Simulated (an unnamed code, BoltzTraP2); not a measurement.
# Carriers in CO2 (invented, CdI2 type)

Aim: where do the bands of CO2 (invented, CdI2 type) have their extrema, how heavy are electrons and holes, and what Seebeck coefficient follows?

Calculated with the unnamed code; DFT PBEsol, scalar-relativistic, plane waves, PAW.

Most raw output is cut from this account.

## (1) The starting structure

The structure is trigonal, space group P-3m1 (No. 164). Conventional cell: a = 2.263 Å, b = 2.263 Å, c = 4.748 Å, α = 90.00°, β = 90.00°, γ = 120.00°. C has 6 O at 1.60 Å nearest. Nearest to O lie 3 C at 1.60 Å. Farther neighbours and most contacts between anions are not listed.

## (2) A first look on a coarse mesh

A coarse mesh with broad smearing shows cheaply whether there is a gap and how far the cell is from rest. The later settings follow from it.

input.yaml reads:

```yaml
crystal:
  lattice:
    - [2.26274, 0.0, 0.0]
    - [-1.13137, 1.95959, 0.0]
    - [0.0, 0.0, 4.74752]
  atoms:
    - { symbol: C, position: [0.0, 0.0, 0.0] }
    - { symbol: O, position: [0.333333, 0.666667, 0.194577] }
    - { symbol: O, position: [0.666667, 0.333333, 0.805423] }
kpoints:
  mp_grid: { grid: [9, 9, 4] }
hamiltonian:
  xc: pbesol
scf:
  occupations: { method: gaussian, width: 0.1 }
output:
  forces: true
  stress: true
  eigenvalues: true
```

On the command line:

```bash
> dft run input.yaml --threads 2 --pin off --max-ram 5120MiB --backend cpu --events-out ev --progress --plain --runs-dir out
```

The job ended after 0.54 s (2 threads of Arm Neoverse V1, shared host; peak memory 0.25 GiB; 0.93 s of CPU time).

A gap read on the k-mesh alone can miss the band edges.

This step gave:

```
free energy                         : -1362.2941 eV
pressure                            : 13.32 GPa
energy per atom                     : -454.0980 eV
volume per atom                     : 7.017 Å³
VBM k                               : 0, 0.1111, -0.25
CBM k                               : 0, 0.4444, -0.25
gap on the ground-state mesh        : 4.574 eV
direct gap on the ground-state mesh : 5.257 eV
```

Force by atom:

```csv
atom,x (eV/Å),y (eV/Å),z (eV/Å),size
C1,0.00,0.00,0.00,0.00
O2,0.00,0.00,-1.94,1.94
O3,0.00,0.00,1.94,1.94
```

The cell starts compressed (13.3 GPa), and the mesh shows a gap of 4.57 eV.

## (3) Rough relaxation

The start is far from rest, so a rough relaxation on the coarse mesh comes first.

Changes to input.yaml since step 2:

```diff
@@ -19 +19,6 @@
   eigenvalues: true
+relax:
+  adjacent_minimum: "off"
+  f_tol: 0.05
+  max_steps: 80
+  cell: { stress_tol: 0.5 }
```

Run time: 8 s. Hardware: 2 threads; peak memory 0.27 GiB; 14 s of CPU time.

Relaxation path:

```csv
step,energy less that of the first step (eV),largest force component (eV/Å),pressure (GPa),volume (Å³)
1,0.0000,1.9418,13.32,21.05
2,-0.1994,0.7777,0.83,23.34
3,-0.2239,0.1696,2.29,22.37
4,-0.2234,0.0866,1.33,22.58
5,-0.2230,0.0043,-0.02,22.69
6*,-0.2435,0.0028,1.45,22.69
7,-0.2418,0.0032,0.32,23.09
8*,-0.2459,0.0033,0.45,23.09
9,-0.2430,0.0194,0.08,23.53
10*,-0.2475,0.0182,0.19,23.53
11,-0.2450,0.0149,0.07,23.87
12*,-0.2488,0.0141,0.14,23.87
13,-0.2466,0.0080,0.07,24.16
14*,-0.2490,0.0072,0.12,24.16
```

Relaxation steps marked * repeat the geometry before them on a plane-wave basis chosen anew for their cell, so energy and pressure can jump there.

The run keeps the 12 symmetry operations that it works with, so distortions that break them were not tested.

```csv
"conventional cell, symmetrised",before,after,change
a (Å),2.263,2.345,+3.6 %
b (Å),2.263,2.345,+3.6 %
c (Å),4.748,5.073,+6.9 %
volume (Å³/atom),7.02,8.05,+14.8 %
```

The atoms that moved most (Å, as changes of fractional coordinates times the final cell):

```csv
atom,dx,dy,dz,length
O3,0.000,0.000,0.113,0.113
O2,0.000,0.000,-0.113,0.113
```

Final coordinates:

```xyz
3
Lattice="2.3451 0.0000 0.0000 -1.1725 2.0309 0.0000 0.0000 0.0000 5.0734" Properties=species:S:1:pos:R:3 pbc="T T T"
C     0.0000    0.0000    0.0000
O     0.0000    1.3539    0.8739
O     1.1725    0.6770    4.1995
```

This step gave:

```yaml
free_energy: -1362.5431 eV
pressure: 0.1186 GPa
energy_per_atom: -454.1810 eV
volume_per_atom: 8.054 Å³
vbm_k: 0.2222, 0.2222, 0
gap_on_the_ground_state_mesh: 4.852 eV
direct_gap_on_the_ground_state_mesh: 5.245 eV
```

The relaxation ends with a largest force component of 0.0072 eV/Å and a pressure of 0.12 GPa.

## (4) Relaxing the structure

Band edges move by tens of meV for each per cent of volume, so cell and ions are relaxed before anything is read from the bands.

input.yaml reads:

```yaml
crystal:
  lattice:
    - [2.3450815313, 0.0, 0.0]
    - [-1.1725407657, 2.0309001801, 0.0]
    - [0.0, 0.0, 5.0734278243]
  atoms:
    - { symbol: C, position: [0.0, 0.0, 0.0] }
    - { symbol: O, position: [0.3333333333, 0.6666666667, 0.172253603] }
    - { symbol: O, position: [0.6666666667, 0.3333333333, 0.827746397] }
kpoints:
  mp_grid: { grid: [12, 12, 6] }
hamiltonian:
  xc: pbesol
scf:
  occupations: { method: gaussian, width: 0.02 }
output:
  forces: true
  stress: true
  eigenvalues: true
  write_density: true
  write_potential: true
  elf: true
  volumetric_format: npy
relax:
  adjacent_minimum: "off"
  f_tol: 0.005
  max_steps: 80
  cell: { stress_tol: 0.05 }
```

Wall time 32 s (2 threads); peak memory 0.31 GiB.

Step by step (22 of 28):

```csv
step,energy less that of the first step (eV),largest force component (eV/Å),pressure (GPa),volume (Å³)
1,0.0000,0.0076,0.13,24.16
2,0.0005,0.0032,0.05,24.23
4*,-0.0003,0.0002,0.08,24.28
5,0.0010,0.0027,0.02,24.46
6,0.0017,0.0012,0.00,24.53
7*,-0.0008,0.0008,0.07,24.53
9,0.0011,0.0077,-0.01,24.76
10,0.0012,0.0003,0.00,24.77
11*,-0.0010,0.0000,0.04,24.77
13,0.0006,0.0004,0.00,24.97
14*,-0.0011,0.0007,0.03,24.97
15,0.0000,0.0007,0.01,25.11
16*,-0.0012,0.0004,0.03,25.11
18,-0.0004,0.0016,0.01,25.21
19*,-0.0012,0.0017,0.07,25.21
20,-0.0005,0.0018,-0.01,25.29
22,-0.0007,0.0106,0.06,25.37
23,-0.0005,0.0018,0.03,25.40
24*,-0.0014,0.0019,0.06,25.40
25,-0.0006,0.0012,-0.02,25.50
27,-0.0011,0.0008,0.01,25.55
28*,-0.0015,0.0008,0.02,25.55
```

Relaxation steps marked * repeat the geometry before them on a plane-wave basis chosen anew for their cell, so energy and pressure can jump there. Other such steps can lie between the rows shown.

The run keeps the 12 symmetry operations that it works with, so distortions that break them were not tested.

```csv
"conventional cell, symmetrised",before,after,change
a (Å),2.345,2.345,-0.0 %
b (Å),2.345,2.345,-0.0 %
c (Å),5.073,5.365,+5.8 %
volume (Å³/atom),8.05,8.52,+5.7 %
```

The atoms that moved most (Å, as changes of fractional coordinates times the final cell):

```csv
atom,dx,dy,dz,length
O2,0.000,0.000,-0.050,0.050
O3,0.000,0.000,0.050,0.050
```

Final coordinates:

```xyz
3
Lattice="2.3450 0.0000 0.0000 -1.1725 2.0308 0.0000 0.0000 0.0000 5.3652" Properties=species:S:1:pos:R:3 pbc="T T T"
C     0.0000    0.0000    0.0000
O     0.0000    1.3539    0.8743
O     1.1725    0.6769    4.4910
```

This step gave:

| Item | Value |
| --- | --- |
| free energy | -1362.5451 eV |
| pressure | 0.02247 GPa |
| energy per atom | -454.1817 eV |
| volume per atom | 8.517 Å³ |
| VBM k | 0, 0.1667, -0.1667 |
| CBM k | 0, -0.5, 0 |
| gap on the ground-state mesh | 4.787 eV |
| direct gap on the ground-state mesh | 5.218 eV |

Electrostatic potential energy in the ac plane at fractional y = 0.333, with atoms of O within 0.2 Å of it. With pseudopotentials it is smooth inside the atoms' cores, unlike the true potential.

Values in eV, 24 rows by 12 columns, each cell a mean:
```
 -2  -6  -8  -6  -3   0  -3 -11 -14 -10  -3   0
  0  -1  -2  -2   0  -6 -23 -32 -33 -32 -23  -6
  1   2   3   2   1 -17 -34 -37 -37 -37 -34 -17
  2   5   6   5   2 -20 -36 -37 -37 -37 -36 -20
  5   7   8   7   5 -13 -31 -35 -37 -35 -31 -13
  8   9  10   9   8   1 -16 -25 -28 -25 -16   1
 10  11  11  11  10   9   5  -2  -5  -2   5   9
 12  12  12  12  12  11  10  11  10  11  10  11
 12  12  12  12  12  12  12  12  12  12  12  12
 13  12  13  12  13  13  12  13  13  13  12  13
 13  13  13  13  13  13  13  13  13  13  13  13
 13  13  13  13  13  13  13  13  13  13  13  13
 13  13  13  13  13  13  13  13  13  13  13  13
 13  13  13  13  13  13  13  12  12  12  13  13
 12  12  12  12  12  12  12  12  12  12  12  12
 12  12  12  12  12  12  12  12  12  12  12  12
 10  10  10  10  10  11  11  11  11  11  11  11
  8   7   7   8   9   9  10  10  10  10  10   9
  6   2  -1   1   6   8   8   9   9   9   8   7
  3  -4  -8  -5   2   6   7   8   8   8   7   6
  2  -4  -8  -5   1   5   5   7   7   7   6   4
  0  -3  -5  -3   0   3   5   6   6   6   5   3
 -2  -6  -8  -6  -2   1   4   4   4   4   4   1
 -3  -9 -11  -9  -3   0   2   4   4   4   2   0
```
Columns run along a (2.3 Å; values clipped at the 3rd and 97th percentile), rows up along c (5.4 Å). Atoms in or near the plane, at fractional coordinates: O at (0.67, 0.84).

Valence density in the ac plane at fractional y = 0.333, with atoms of O within 0.2 Å of it. It is the smooth field of the valence electrons, not physical close to the nuclei.

Ten steps, logarithmic in the rise over the least value, from '_' (0.0 e/Å³) to '@' (7.8 e/Å³):
```
++++++++++++++******++++
++======++**####%%####**
++======++**%%@@@@@@%%**
++==--==++##%%@@@@@@%%##
++------++**%%@@@@@@%%**
==--::--==**##@@@@@@##**
--::..::--++**######**++
::......::--==++++++==--
....__....::----------::
__________....::::::....
________________..______
________________________
________________________
________________________
________________________
________________________
__......________________
............__________..
::::--::::......__......
--======--::..........::
==++++++==--::......::--
++++**++++--::::..::::--
++******++==--::::::--==
++******++==--::::::--==
++++**++++==--::::::--==
++++++++++==----------==
==++++++================
```
Columns run along a (2.3 Å), rows up along c (5.4 Å). Atoms in or near the plane, at fractional coordinates: O at (0.67, 0.84).

ELF in the ac plane at fractional y = 0.333, with atoms of O within 0.2 Å of it. It is the smooth field of the valence electrons, not physical close to the nuclei.

Ten even steps from '_' (0.00) to '@' (0.91):
```
============**######**==
++==--==++##%%%%##%%%%##
**--::--**%%%%**++**%%%%
**::..::**%%##==::==##%%
**::__::**%%%%**==**%%%%
**..__..**%%@@@@%%@@@@%%
++..__..++%%@@@@@@@@@@%%
==______==%%@@@@@@@@@@%%
--______--##%%@@@@@@%%**
..______..==##%%%%%%##==
__________::==++++++==::
______________......____
________________________
________________________
________________________
__......________________
..::--::..______________
--==++==--..__________..
==**##**==::__________::
++######++--__________--
**##%%##**--..______..--
**%%%%%%**--..______..--
**%%%%%%**--..______..--
**%%%%%%**--..______..--
++##%%##++::..______..::
==**##**==::..______..::
==++++++==::::------::::
```
Columns run along a (2.3 Å), rows up along c (5.4 Å). Atoms in or near the plane, at fractional coordinates: O at (0.67, 0.84).

## (5) Tighter thresholds

The runs that follow take small differences, which need a base closer to rest than an ordinary relaxation gives.

input.yaml reads:

```yaml
crystal:
  lattice:
    - [2.3449786707, 0.0, 0.0]
    - [-1.1724893354, 2.0308111002, 0.0]
    - [0.0, 0.0, 5.365219921]
  atoms:
    - { symbol: C, position: [0.0, 0.0, 0.0] }
    - { symbol: O, position: [0.3333333333, 0.6666666667, 0.1629493939] }
    - { symbol: O, position: [0.6666666667, 0.3333333333, 0.8370506061] }
kpoints:
  mp_grid: { grid: [12, 12, 6] }
hamiltonian:
  xc: pbesol
scf:
  occupations: { method: fixed }
output:
  forces: true
  stress: true
  eigenvalues: true
relax:
  adjacent_minimum: "off"
  f_tol: 0.001
  max_steps: 60
  cell: { stress_tol: 0.01 }
```

Elapsed: 40 s, on 2 threads; peak memory 0.31 GiB; 75 s of CPU time.

Step by step (22 of 34):

```csv
step,energy less that of the first step (eV),largest force component (eV/Å),pressure (GPa),volume (Å³)
1,0.0000,0.0009,0.02,25.55
3,0.0004,0.0007,0.00,25.60
4*,0.0000,0.0008,0.02,25.60
6*,0.0000,0.0007,0.03,25.65
7,0.0003,0.0003,0.01,25.69
9,0.0003,0.0005,0.00,25.73
10*,0.0001,0.0005,0.03,25.73
12,0.0005,0.0004,0.00,25.79
14,0.0005,0.0008,0.00,25.84
15,0.0006,0.0001,0.00,25.85
17,0.0004,0.0004,0.00,25.90
18*,0.0000,0.0005,0.01,25.90
20*,0.0000,0.0003,0.01,25.94
21,0.0003,0.0002,-0.01,25.98
23*,-0.0001,0.0002,0.01,25.97
25*,0.0000,0.0003,0.01,25.99
26,0.0001,0.0003,0.00,26.01
28,0.0001,0.0000,0.00,26.03
29*,0.0000,0.0001,0.01,26.03
31,0.0001,0.0001,0.00,26.04
32*,-0.0001,0.0001,0.01,26.04
34*,-0.0001,0.0003,0.00,26.05
```

Relaxation steps marked * repeat the geometry before them on a plane-wave basis chosen anew for their cell, so energy and pressure can jump there. Other such steps can lie between the rows shown.

The run keeps the 12 symmetry operations that it works with, so distortions that break them were not tested.

```csv
"conventional cell, symmetrised",before,after,change
a (Å),2.345,2.345,+0.0 %
b (Å),2.345,2.345,+0.0 %
c (Å),5.365,5.471,+2.0 %
volume (Å³/atom),8.52,8.68,+2.0 %
```

The atoms that moved most (Å, as changes of fractional coordinates times the final cell):

```csv
atom,dx,dy,dz,length
O2,0.000,0.000,-0.017,0.017
O3,0.000,0.000,0.017,0.017
```

The relaxed structure:

```
C O
1.0
     2.34499    0.00000    0.00000
    -1.17249    2.03082    0.00000
     0.00000    0.00000    5.47061
C O
1 2
Direct
  0.00000 0.00000 0.00000
  0.33333 0.66667 0.15981
  0.66667 0.33333 0.84019
```

This step gave:

* pressure: 0.003343 GPa
* volume per atom: 8.684 Å³
* VBM k: 0, 0.1667, 0
* gap on the ground-state mesh: 4.788 eV
* direct gap on the ground-state mesh: 5.219 eV

The cell grew by 2.0 % in volume. First to last step the energy falls by 0.000 eV, across changes of basis; the largest move, 0.017 Å, is that of O2 and 1 other atom alike.

## (6) Band mesh and path

A mesh of 21×21×8 points at fixed density shows where the extrema lie and feeds the interpolation.

input.yaml reads:

```yaml
crystal:
  lattice:
    - [2.3449899275, 0.0, 0.0]
    - [-1.1724949638, 2.0308208488, 0.0]
    - [0.0, 0.0, 5.4706141453]
  atoms:
    - { symbol: C, position: [0.0, 0.0, 0.0] }
    - { symbol: O, position: [0.3333333333, 0.6666666667, 0.1598121741] }
    - { symbol: O, position: [0.6666666667, 0.3333333333, 0.8401878259] }
kpoints:
  mp_grid: { grid: [12, 12, 6] }
  band_path:
    path:
      - [[0.0, 0.0, 0.0], [0.5, 0.0, 0.0], [0.33333333, 0.33333333, 0.0], [0.0, 0.0, 0.0], [0.0, 0.0, 0.5], [0.5, 0.0, 0.5], [0.33333333, 0.33333333, 0.5], [0.0, 0.0, 0.5]]
      - [[0.5, 0.0, 0.5], [0.5, 0.0, 0.0]]
      - [[0.33333333, 0.33333333, 0.5], [0.33333333, 0.33333333, 0.0]]
    npoints: 8
hamiltonian:
  xc: pbesol
scf:
  occupations: { method: gaussian, width: 0.01 }
  n_extra_bands: 9
output:
  eigenvalues: true
  boltztrap: { nscf_kmesh: [21, 21, 8] }
checkpoint:
  read: start.run
  write: ck
  compress: false
  write_wavefunctions: false
  write_every: 100000
```

Run time: 4.2 s. Hardware: 2 threads; peak memory 0.29 GiB; 7.9 s of CPU time.

Numbers from this step:

- free energy: -1362.5452 eV

The electronic bands at the labelled points (eV, zero at the Fermi level of the run; v1 is the highest filled band, c1 the lowest empty one):

```csv
point,v4,v3,v2,v1,c1,c2,c3,c4
Γ,-4.09,-3.47,-2.86,-2.86,3.99,4.03,4.86,4.86
halfway,-6.60,-5.95,-3.06,-2.44,3.43,5.95,6.48,7.55
M,-8.00,-5.67,-3.07,-2.83,2.39,5.92,7.59,9.13
halfway,-9.36,-6.63,-3.57,-2.80,3.73,7.32,7.42,8.96
K,-9.61,-9.35,-3.15,-3.15,4.54,8.17,8.17,8.33
halfway,-7.88,-5.01,-3.98,-2.63,4.29,5.80,7.24,7.64
Γ,-4.09,-3.47,-2.86,-2.86,3.99,4.03,4.86,4.86
halfway,-4.09,-3.69,-2.86,-2.86,3.98,4.27,4.86,4.86
A,-4.09,-3.90,-2.86,-2.86,3.98,4.52,4.86,4.86
halfway,-6.60,-5.88,-3.30,-2.45,3.45,6.09,6.48,7.75
L,-8.00,-5.61,-3.08,-2.83,2.41,6.00,7.60,8.78
halfway,-9.37,-6.62,-3.52,-2.78,3.75,7.34,7.38,8.73
H,-9.63,-9.36,-3.10,-3.10,4.62,8.05,8.05,8.29
halfway,-7.78,-5.03,-3.92,-2.81,4.30,5.73,7.14,8.11
A,-4.09,-3.90,-2.86,-2.86,3.98,4.52,4.86,4.86
jump to L,-8.00,-5.61,-3.08,-2.83,2.41,6.00,7.60,8.78
halfway,-8.00,-5.64,-3.07,-2.83,2.40,5.96,7.60,8.95
M,-8.00,-5.67,-3.07,-2.83,2.39,5.92,7.59,9.13
jump to H,-9.63,-9.36,-3.10,-3.10,4.62,8.05,8.05,8.29
halfway,-9.62,-9.35,-3.13,-3.13,4.58,8.11,8.11,8.31
K,-9.61,-9.35,-3.15,-3.15,4.54,8.17,8.17,8.33
```

On this path the gap is indirect, 4.78 eV, with the valence top between Γ and M and the conduction bottom at M. The least direct gap is 5.22 eV.

## (7) Search between mesh points

An extremum need not lie on a mesh point. Small steps around each candidate give slope and curvature, and a Newton step moves towards the true extremum.

input.yaml, the sections that differ from step 6:

```yaml
kpoints:
  mp_grid: { grid: [12, 12, 6] }
output:
  eigenvalues: true
  eigenstates:
    kpoints:
      - [0.0, 0.476190476, -0.125]
      - [0.026790753, 0.4627951, -0.125]
      - [0.0, 0.499391949, -0.125]
      - [0.0, 0.476190476, -0.0625]
      - [0.018943923, 0.483124433, -0.125]
      - [0.018943923, 0.450312596, -0.125]
      - [0.018943923, 0.466718515, -0.080805826]
      - [0.018943923, 0.466718515, -0.169194174]
      [... 49 more points cut here ...]
# crystal, hamiltonian, scf, checkpoint: as in step 6
```

Elapsed: 1.7 s, on 2 threads; peak memory 0.28 GiB; 3.1 s of CPU time.

## (8) Locating the extrema

input.yaml, the sections that differ from step 7:

```yaml
output:
  eigenvalues: true
  eigenstates:
    kpoints:
      - [0.0, 0.497938848, -0.079920315]
      - [0.008930251, 0.493473723, -0.079920315]
      - [0.0, 0.505672672, -0.079920315]
      - [0.0, 0.497938848, -0.059086982]
      - [0.006314641, 0.500250167, -0.079920315]
      - [0.006314641, 0.489312888, -0.079920315]
      - [0.006314641, 0.494781528, -0.065188924]
      - [0.006314641, 0.494781528, -0.094651706]
      [... 49 more points cut here ...]
# crystal, kpoints, hamiltonian, scf, checkpoint: as in step 7
```

Wall time 1.7 s (2 threads); peak memory 0.28 GiB.

(Continued in part 2 of 2.)

[Launcher and loader lines and one remark on files are left out of these logs.]

[Logs are printed without paths, hosts, clocks, repeated set-up lines and the standing remarks that a program may print on its own settings, such as how far it seeks lower states.]

[Hosts, paths, dates, database ids (printed as entryN), source tags and the programs' standing remarks are cut or masked in the printed files.]
